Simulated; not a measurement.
## BiCl3 monolayer in a perpendicular field

Wanted: the out-of-plane response of the BiCl3 monolayer. A positive field points along +c.

Main program and level: unnamed code; plane-wave DFT, PBE-D3(BJ), built-in PAW.

## (1) The structure

The cell holds 8 atoms: 6 Cl and 2 Bi. Its edges and angles: a = 6.191 Å, b = 6.191 Å, c = 36.623 Å, α = 90.0°, β = 90.0°, γ = 120.0°. Vacuum lies along c.

## (2) Relaxing the slab

The starting cell is a guess, so the in-plane lattice and the atoms are relaxed first, with the slab cut off from its images along the normal.

The input, input.yaml:

```yaml
crystal:
  lattice:
    - [6.191, 0.0, 0.0]
    - [-3.0955, 5.3615632748, 0.0]
    - [0.0, 0.0, 36.6230960004]
  atoms:
    - { symbol: Cl, position: [0.64, 0.0, 0.4614574366] }
    - { symbol: Cl, position: [0.0, 0.64, 0.4614574366] }
    - { symbol: Cl, position: [0.36, 0.36, 0.4614574366] }
    - { symbol: Bi, position: [0.3333333333, 0.6666666667, 0.5] }
    - { symbol: Bi, position: [0.6666666667, 0.3333333333, 0.5] }
    - { symbol: Cl, position: [0.36, 0.0, 0.5385425634] }
    - { symbol: Cl, position: [0.0, 0.36, 0.5385425634] }
    - { symbol: Cl, position: [0.64, 0.64, 0.5385425634] }
  periodic: [true, true, false]
kpoints:
  mp_grid: { grid: [6, 6, 1] }
hamiltonian:
  xc: pbe
  dispersion: d3bj
scf:
  occupations: { method: fermi_dirac, width: 0.05 }
  convergence: { dr2_threshold: 1.0e-09 }
relax:
  f_tol: 0.004
  max_steps: 90
  cell: {}
output:
  write_potential: true
  write_density: true
  volumetric_format: npy
```

Run with:

```sh
> dft run input.yaml --threads 2 --pin off --max-ram 3072MiB --backend cpu --events-out ev --progress --plain --runs-dir out
```

Numbers of over 12 decimals in the logs are rounded to 6 here.

The log of the run:

```text
Warning: relax.cell: scf.convergence.dr2_threshold = 1e-9 eV is looser than the 4.86523922859e-10 eV advised for a relaxation that steers and ends on the stress (1e-10 eV for each atom of the cell: 8, times the square of relax.cell.stress_2d_tol = 0.05 N/m over 12.8 Å (the atoms' height at the walk's start and 5 Å past either face), 3.899e-2 GPa, over a crystal's default 0.05). What an SCF threshold leaves in a stress goes as its square root, and in the free energy as the threshold itself, and one threshold admits the most on a small cell: [figures from the program's tests cut] Set scf.convergence.dr2_threshold to 4.86523922859e-10 eV or tighter. [rest of the remark cut]
Engine: dft, x86_64-unknown-linux-gnu
Pseudopotentials: kind: paw
Pseudopotential: Cl, paw, valence charge 7, recommended cutoff 420 eV (normal), Cl.paw
Pseudopotential: Bi, paw, valence charge 15, recommended cutoff 420 eV (normal), Bi.paw
Functional definition: PBE
  parameter kappa = 0.804
  parameter beta = 0.066725
  exchange = pbe_x(kappa = kappa, mu = beta*pi^2/3)
  correlation = pbe_c(beta = beta)
Crystal: 8 atoms, lattice volume = 1215.646 Å³
Basis set: ecut = 420 eV, 23769 PW (Γ), exchange–correlation on 90×90×500 points (8 copies of the dense FFT grid, shifted against one another)
Bands: 44, of which v1, the nominal top of the filled ones, is band 36 counted from 1 (35 counted from 0)
Symmetry: 12 space group operations
Space group: P-31m (ITA 162), of the structure as read, at distance tolerance 1.1e-4 Å
k-points: 7 of 36
Non-local potential: Cl, projectors of the file, l = 0: 2, l = 1: 2, l = 2: 2
Non-local potential: Bi, projectors of the file, l = 0: 2, l = 1: 2, l = 2: 2, l = 3: 2
PAW form: soft (Blöchl's): semilocal exchange-correlation on the pseudo side does not see the compensation charge
PAW one-centre angular grid: Cl, 110 points (default); XC on 64 Gauss nodes
PAW one-centre angular grid: Bi, 590 points (default); XC on 64 Gauss nodes
Initial density: superposition of atomic densities (neutral atoms: chi_scale 0, normalization atom), corrected by the library's trained network
Initial wavefunctions: pseudopotential atomic-orbital guess
Functional: x = pbe(κ = 0.804, μ = 0.219515), c = pbe(β = 0.066725)
SCF iter   1: F=—  HF=-31273.738805 eV  |F-HF|=—  |Δ(HF+E_count)|=         —  Δρ=1.04e-3  dr2=1.38e-2  ethr=1.77e-3  ⟨swp⟩=20.4  Hψ=2269  notcnv=0
preconditioner: auto → Resta (q_TF=auto, 1.703 Å⁻¹)  ε∞=1.4  [insulator: Δε(μ)=3.374 eV  Ē_g=11.839 eV  σ=0.050 eV  W_gap=1.00  n_scr=108 (ndim 8)  ℏωp=7.7 eV  f_vac=0.817  D(μ)=0.00/eV (n_scr^D=0)  ε∞_Penn≈1.4  vacuum switching on, ρ_ref=1.0e-2 e/Å³]
SCF iter   2: F=—  HF=-31273.738433 eV  |F-HF|=—  |Δ(HF+E_count)|=   3.72e-4  Δρ=3.81e-4  dr2=1.15e-3  ethr=1.92e-5  ⟨swp⟩=3.4  Hψ=866  notcnv=0  defer=16
SCF iter   3: F=—  HF=-31273.739389 eV  |F-HF|=—  |Δ(HF+E_count)|=   9.56e-4  Δρ=1.59e-4  dr2=2.11e-4  ethr=1.60e-6  ⟨swp⟩=2.9  Hψ=688  notcnv=0  defer=16
SCF iter   4: F=—  HF=-31273.739845 eV  |F-HF|=—  |Δ(HF+E_count)|=   4.56e-4  Δρ=1.92e-5  dr2=3.77e-6  ethr=2.93e-7  ⟨swp⟩=2.6  Hψ=517  notcnv=0  defer=16
SCF iter   5: F=—  HF=-31273.739793 eV  |F-HF|=—  |Δ(HF+E_count)|=   5.23e-5  Δρ=7.03e-6  dr2=8.21e-7  ethr=5.23e-9  ⟨swp⟩=2.9  Hψ=654  notcnv=0  defer=16
SCF iter   6: F=—  HF=-31273.739793 eV  |F-HF|=—  |Δ(HF+E_count)|=   3.78e-8  Δρ=2.23e-6  dr2=7.18e-8  ethr=1.14e-9  ⟨swp⟩=3.1  Hψ=613  notcnv=0  defer=16
SCF iter   7: F=—  HF=-31273.739793 eV  |F-HF|=—  |Δ(HF+E_count)|=   4.22e-7  Δρ=1.01e-6  dr2=1.94e-8  ethr=9.97e-11  ⟨swp⟩=2.7  Hψ=602  notcnv=0  defer=16
SCF iter   8: F=—  HF=-31273.739793 eV  |F-HF|=—  |Δ(HF+E_count)|=   2.41e-8  Δρ=3.53e-7  dr2=1.06e-9  ethr=2.69e-11  ⟨swp⟩=2.9  Hψ=571  notcnv=0  defer=16
SCF iter   9: F=-31273.739793 eV  HF=-31273.739793 eV  |F-HF|=3.97e-10  |Δ(HF+E_count)|=   5.01e-9  Δρ=8.62e-8  dr2=6.94e-11  ethr=1.39e-12  ⟨swp⟩=11.4  Hψ=2493  notcnv=0
SCF 1 converged in 9 iterations: F = -31273.739793 eV  dr2 = 6.94e-11
  greatest PAW one-centre occupation: 0.992 electrons in one spin orbital (limit 2), on the Bi atom at site 4 (counted from 0), in its partial waves of l = 2
relax step   1: F+E_penalty+E_count = -31273.73979303 eV  Δ(F+E_penalty+E_count) = +0.000e0 eV  max|allowed force component| = 3.895e0 eV/Å  Δτ_max = 0.0000 Å  P = +17.433 N/m  Ω = 1215.646 Å³  fix = [c, alpha, beta]  reactions: c +0.000 N/m  (9 SCF iters, accepted)
Crystal: 8 atoms, lattice volume = 1250.587 Å³
Basis set: ecut = 420 eV, 24531 PW (Γ), exchange–correlation on 90×90×500 points (8 copies of the dense FFT grid, shifted against one another)
Initial density: handed on by an earlier stage of this run
Initial wavefunctions: those handed on with the density
iter 1 solved again at ethr=7.87e-4 eV; its pass at ethr=3.10e-3 eV (dr2=5.67e-1 eV) is discarded
SCF iter   1: F=—  HF=-31278.070725 eV  |F-HF|=—  |Δ(HF+E_count)|=         —  Δρ=3.97e-3  dr2=5.71e-1  ethr=7.87e-4  ⟨swp⟩=2.4  Hψ=1966  notcnv=0  defer=1
preconditioner: auto → Resta (q_TF=auto, 1.695 Å⁻¹)  ε∞=1.5  [insulator: Δε(μ)=3.812 eV  Ē_g=10.938 eV  σ=0.050 eV  W_gap=1.00  n_scr=108 (ndim 8)  ℏωp=7.6 eV  f_vac=0.810  D(μ)=0.00/eV (n_scr^D=0)  ε∞_Penn≈1.5  vacuum switching on, ρ_ref=8.7e-3 e/Å³]
SCF iter   2: F=—  HF=-31277.918953 eV  |F-HF|=—  |Δ(HF+E_count)|=   1.52e-1  Δρ=1.82e-3  dr2=6.45e-2  ethr=7.87e-4  ⟨swp⟩=4.0  Hψ=692  notcnv=0  defer=4
SCF iter   3: F=—  HF=-31277.908116 eV  |F-HF|=—  |Δ(HF+E_count)|=   1.08e-2  Δρ=8.13e-4  dr2=5.48e-3  ethr=8.95e-5  ⟨swp⟩=2.7  Hψ=579  notcnv=0  defer=4
SCF iter   4: F=—  HF=-31277.907971 eV  |F-HF|=—  |Δ(HF+E_count)|=   1.45e-4  Δρ=1.99e-4  dr2=4.30e-4  ethr=7.61e-6  ⟨swp⟩=3.0  Hψ=706  notcnv=0  defer=4
SCF iter   5: F=—  HF=-31277.907988 eV  |F-HF|=—  |Δ(HF+E_count)|=   1.73e-5  Δρ=5.81e-5  dr2=2.68e-5  ethr=5.97e-7  ⟨swp⟩=2.9  Hψ=625  notcnv=0  defer=4
SCF iter   6: F=—  HF=-31277.907963 eV  |F-HF|=—  |Δ(HF+E_count)|=   2.47e-5  Δρ=1.45e-5  dr2=2.21e-6  ethr=3.72e-8  ⟨swp⟩=3.3  Hψ=726  notcnv=0  defer=4
SCF iter   7: F=—  HF=-31277.907919 eV  |F-HF|=—  |Δ(HF+E_count)|=   4.45e-5  Δρ=2.90e-6  dr2=6.96e-8  ethr=3.07e-9  ⟨swp⟩=2.7  Hψ=518  notcnv=0  defer=4
SCF iter   8: F=—  HF=-31277.907919 eV  |F-HF|=—  |Δ(HF+E_count)|=   9.44e-8  Δρ=1.01e-6  dr2=9.51e-9  ethr=9.67e-11  ⟨swp⟩=2.7  Hψ=608  notcnv=0  defer=4
SCF iter   9: F=-31277.907919 eV  HF=-31277.907919 eV  |F-HF|=5.86e-10  |Δ(HF+E_count)|=   8.53e-9  Δρ=2.05e-7  dr2=5.47e-10  ethr=1.39e-12  ⟨swp⟩=10.3  Hψ=2916  notcnv=0
SCF 2 converged in 9 iterations: F = -31277.907919 eV  dr2 = 5.47e-10
[...]
relax step   6: F+E_penalty+E_count = -31279.18377441 eV  Δ(F+E_penalty+E_count) = -2.217e-3 eV  max|allowed force component| = 1.992e-2 eV/Å  Δτ_max = 0.0159 Å  P = -0.039 N/m  Ω = 1527.259 Å³  energy of the carried Pulay correction = -7.334e-3 eV  fix = [c, alpha, beta]  reactions: c -0.000 N/m  (7 SCF iters, accepted)
relax step   7: F+E_penalty+E_count = -31279.18409161 eV  Δ(F+E_penalty+E_count) = -3.172e-4 eV  max|allowed force component| = 3.658e-3 eV/Å  Δτ_max = 0.0065 Å  P = +0.017 N/m  Ω = 1529.792 Å³  energy of the carried Pulay correction = -7.387e-3 eV  fix = [c, alpha, beta]  reactions: c +0.000 N/m  (7 SCF iters, accepted)
relax step   8: F+E_penalty+E_count = -31279.19882843 eV  Δ(F+E_penalty+E_count) = -1.474e-2 eV  max|allowed force component| = 3.081e-3 eV/Å  Δτ_max = 0.0000 Å  P = +0.095 N/m  Ω = 1529.792 Å³  fix = [c, alpha, beta]  reactions: c +0.000 N/m  stress off target by 9.49e-2 N/m on what of the cell is left free  SCF on the basis re-selected at this cell (its energy is not comparable with the rows above)  (6 SCF iters)
relax step   9: F+E_penalty+E_count = -31279.19970719 eV  Δ(F+E_penalty+E_count) = -8.788e-4 eV  max|allowed force component| = 3.095e-3 eV/Å  Δτ_max = 0.0076 Å  P = +0.018 N/m  Ω = 1539.900 Å³  energy of the carried Pulay correction = -1.441e-4 eV  fix = [c, alpha, beta]  reactions: c +0.000 N/m  (7 SCF iters, accepted)
relax step  10: F+E_penalty+E_count = -31279.19977999 eV  Δ(F+E_penalty+E_count) = -7.280e-5 eV  max|allowed force component| = 5.398e-5 eV/Å  Δτ_max = 0.0060 Å  P = +0.000 N/m  Ω = 1545.029 Å³  energy of the carried Pulay correction = -2.186e-4 eV  fix = [c, alpha, beta]  reactions: c +0.000 N/m  (6 SCF iters, accepted)
iter 1 solved again at ethr=4.59e-7 eV; its pass at ethr=3.10e-3 eV (dr2=3.30e-4 eV) is discarded
SCF iter   1: F=—  HF=-31279.198990 eV  |F-HF|=—  |Δ(HF+E_count)|=         —  Δρ=1.69e-5  dr2=1.36e-7  ethr=4.59e-7  ⟨swp⟩=5.7  Hψ=3146  notcnv=0
eigensolver tolerance schedule: the retry pair's looser diagonalisation over-reported the residual by 2433.70 of it (diagonalisation noise at 0.56 of the residual, at the tolerance the schedule requests for it); recorded, not acted on — ethr = c·dr2/N_el stays at c = 1.0e-1
preconditioner: auto → Resta (q_TF=auto, 1.637 Å⁻¹)  ε∞=1.5  [insulator: Δε(μ)=3.418 eV  Ē_g=10.041 eV  σ=0.050 eV  W_gap=1.00  n_scr=108 (ndim 8)  ℏωp=6.8 eV  f_vac=0.815  D(μ)=0.00/eV (n_scr^D=0)  ε∞_Penn≈1.5  vacuum switching on, ρ_ref=7.3e-3 e/Å³]
SCF iter   2: F=—  HF=-31279.199554 eV  |F-HF|=—  |Δ(HF+E_count)|=   5.64e-4  Δρ=8.42e-6  dr2=3.99e-8  ethr=1.88e-10  ⟨swp⟩=4.7  Hψ=1088  notcnv=0
SCF iter   3: F=—  HF=-31279.199883 eV  |F-HF|=—  |Δ(HF+E_count)|=   3.29e-4  Δρ=3.03e-6  dr2=1.10e-8  ethr=5.54e-11  ⟨swp⟩=4.0  Hψ=714  notcnv=0
iter 4 met the thresholds in force, and the SCF goes on: an eigenvalue changes by 3.03 meV, over its tolerance of 1.04 meV (output.eigenvalues, Limitations)
SCF iter   4: F=-31279.199986 eV  HF=-31279.199979 eV  |F-HF|=6.21e-6  |Δ(HF+E_count)|=   9.59e-5  Δρ=4.14e-7  dr2=2.29e-10  ethr=1.39e-12  ⟨swp⟩=22.7  Hψ=2968  notcnv=0
SCF iter   5: F=-31279.199986 eV  HF=-31279.199986 eV  |F-HF|=2.25e-8  |Δ(HF+E_count)|=   6.19e-6  Δρ=4.29e-8  dr2=3.52e-11  ethr=1.00e-12  ⟨swp⟩=13.6  Hψ=2191  notcnv=0
SCF 11 converged in 5 iterations: F = -31279.199986 eV  dr2 = 3.52e-11
relax step  11: F+E_penalty+E_count = -31279.19998563 eV  Δ(F+E_penalty+E_count) = -2.056e-4 eV  max|allowed force component| = 6.869e-5 eV/Å  Δτ_max = 0.0000 Å  P = -0.000 N/m  Ω = 1545.029 Å³  fix = [c, alpha, beta]  reactions: c -0.000 N/m  stress off target by 1.95e-4 N/m on what of the cell is left free  SCF on the basis re-selected at this cell (its energy is not comparable with the rows above)  (5 SCF iters)
basis re-selected at this cell: Δ(F+E_penalty+E_count) = -2.056e-4 eV, ΔP = -0.000 N/m vs the last step (what re-selecting the basis moved, of the pressure what is left beyond the Pulay correction that the steps carried, after the strain that the cell walked since its last selection, with what the two solves' SCF thresholds leave and, on support functions, any second-order correction that the steps lacked; it is no m [...]
WARN: The output density's exchange-correlation potential varies sharply where the density is thin. Do not read a vacuum level from v_tot or v_xc, or from such a field of the output density. On a cell that repeats whose density bears no net charge and no dipole along the vacuum's axis use v_es (v_loc + v_h of the components); under efield.dipole_correction with no amplitude use v_es + v_field, which holds any externa [...]
SCF converged after 5 iterations
an eigenvalue changed by more than its tolerance at an iteration that met the thresholds in force, so the SCF went on 1 time: the last check found none over its tolerance
Free energy (F): -31279.199986 eV
Harris-Foulkes:  -31279.199986 eV  (|F-HF|=2.25e-8)
Internal energy: -31279.199986 eV  (E = F + TS)
E sigma→0 (E₀):  -31279.199986 eV
Fermi energy:    -5.978109 eV
--- Per-component energies (eV) ---
  E_band       = -1242.973248
  E_kinetic    = 1562.266389
  E_local      = -90706.485013  (includes V_loc(G=0)·N_el)
  E_nonlocal   = 1298.035175
  E_hartree    = 44086.870440
  E_xc         = -945.113019
  E_vxc        = -1019.199588  (∫ρ·V_xc dr)
  E_paw        = -25279.566621  (= ΣΔE_a)
  E_vpaw       = -551.331982  (= ΣTr[D̂ρ^β])
  E_aug_tail   = -0.000290  (compensation charges beyond the density's cutoff)
  E_ewald      = 38705.948989
  E_disp       = -1.156035  (pairwise vdW)
  E_smearing   = -0.000000  (= −TS)
  E_closure    = -0.000000  (closes the sum)
  Σ components = -31279.199986   (vs F -31279.199986, Δ=0.00e0)
--- Forces (eV/Å), atoms counted from 1 ---
  atom   1  Cl    -0.00006869     0.00000000     0.00001498
  atom   2  Cl     0.00003435    -0.00005949     0.00001498
  atom   3  Cl     0.00003435     0.00005949     0.00001498
  atom   4  Bi     0.00000000     0.00000000     0.00000000
  atom   5  Bi     0.00000000    -0.00000000    -0.00000000
  atom   6  Cl     0.00006869     0.00000000    -0.00001498
  atom   7  Cl    -0.00003435     0.00005949    -0.00001498
  atom   8  Cl    -0.00003435    -0.00005949    -0.00001498
  max |Σ_I F_I| component: 5.83e-19 eV/Å
--- 2D stress c σ (N/m, compression-positive) ---
       -0.000195       0.000000      -0.000000
        0.000000      -0.000195      -0.000000
       -0.000000      -0.000000      -0.000000
  P = ½ c Tr σ = -0.0002 N/m
--- Band table (eV; the first three rows and the last of 7) ---
  k-point 0: bands = [... 32 lower, -8.3926, -8.3926, -7.9426, -7.7750, -4.3519, -3.4153, -3.4153, -3.0171, ... 4 higher]
  k-point 1: bands = [... 32 lower, -8.4064, -8.3972, -7.8591, -7.7698, -4.2132, -3.4460, -3.4222, -3.0527, ... 4 higher]
  k-point 2: bands = [... 32 lower, -8.4345, -8.4150, -7.8132, -7.7752, -3.9870, -3.5189, -3.4379, -3.0988, ... 4 higher]
  k-point 6: bands = [... 32 lower, -8.3876, -8.3876, -7.8366, -7.8366, -3.8639, -3.8639, -3.3855, -3.0324, ... 4 higher]
--- Relaxed structure (9 steps of the walk, 9 accepted, 2 SCFs on fresh bases) ---
  F+E_penalty+E_count = -31279.19998563 eV   max|allowed force component| = 6.869e-5 eV/Å   (the final SCF, on the basis selected at the relaxed cell)
  cell:  # Å, volume = 1545.0294 Å³
    - [6.979520, 0, 0]
    - [-3.489760, 6.044441, 0]
    - [0, 0, 36.6230960004]
  atoms:
    - { symbol: Cl, position: [0.645671, -1.000976856696467e-18, 0.457475] }
    - { symbol: Cl, position: [5.551115123125783e-17, 0.645671, 0.457475] }
    - { symbol: Cl, position: [0.354329, 0.354329, 0.457475] }
    - { symbol: Bi, position: [0.333333, 0.666667, 0.5] }
    - { symbol: Bi, position: [0.666667, 0.333333, 0.5] }
    - { symbol: Cl, position: [0.354329, -1.0009768566964614e-18, 0.542525] }
    - { symbol: Cl, position: [0, 0.354329, 0.542525] }
    - { symbol: Cl, position: [0.645671, 0.645671, 0.542525] }
```

Run time: 1.9 min. Hardware: 2 threads of Intel Xeon 6975P-C (Granite Rapids), shared host; peak memory 1.8 GiB.

Relaxation path:

```tsv
step	energy less that of the first step (eV)	largest force component (eV/Å)	volume (Å³)
1	0.0000	3.8950	1215.65
2	-4.1681	1.2343	1250.59
3	-5.1630	0.3637	1353.05
4	-5.4117	0.0446	1461.26
5	-5.4418	0.0320	1512.45
6	-5.4440	0.0199	1527.26
7	-5.4443	0.0037	1529.79
8*	-5.4590	0.0031	1529.79
9	-5.4599	0.0031	1539.90
10	-5.4600	0.0001	1545.03
11*	-5.4602	0.0001	1545.03
```

Relaxation steps marked * repeat the geometry before them on a plane-wave basis chosen anew for their cell, so energy and pressure can jump there.

Forces are held to the 12 operations that the run works with; a distortion that breaks them can't arise in this run.

```tsv
cell as run	before	after	change
a (Å)	6.191	6.980	+12.7 %
b (Å)	6.191	6.980	+12.7 %
```

The atoms that moved most (Å, along periodic axes as changes of fractional coordinates times the final cell, across vacuum about the mean position):

```tsv
atom	dx	dy	dz	length
Cl8	0.020	0.034	0.146	0.151
Cl6	-0.040	0.000	0.146	0.151
Cl7	0.020	-0.034	0.146	0.151
Cl2	-0.020	0.034	-0.146	0.151
Cl1	0.040	0.000	-0.146	0.151
Cl3	-0.020	-0.034	-0.146	0.151
```

Numbers from this step:

* gap on the k-mesh: 3.418 eV

The lattice constant a goes from 6.191 to 6.980 Å.

[end of part 1 of 2]

[Logs are printed without paths, hosts, clocks, repeated set-up lines and the standing remarks that a program may print on its own settings, such as how far it seeks lower states.]

[Hosts, paths, dates, database ids (printed as entryN), source tags and the programs' standing remarks are cut or masked in the printed files.]

[Maps of the electrostatic potential energy from the program leave out the sawtooth potential of an applied field or a dipole correction, so their vacuum need not be flat; planar profiles and work functions include it.]
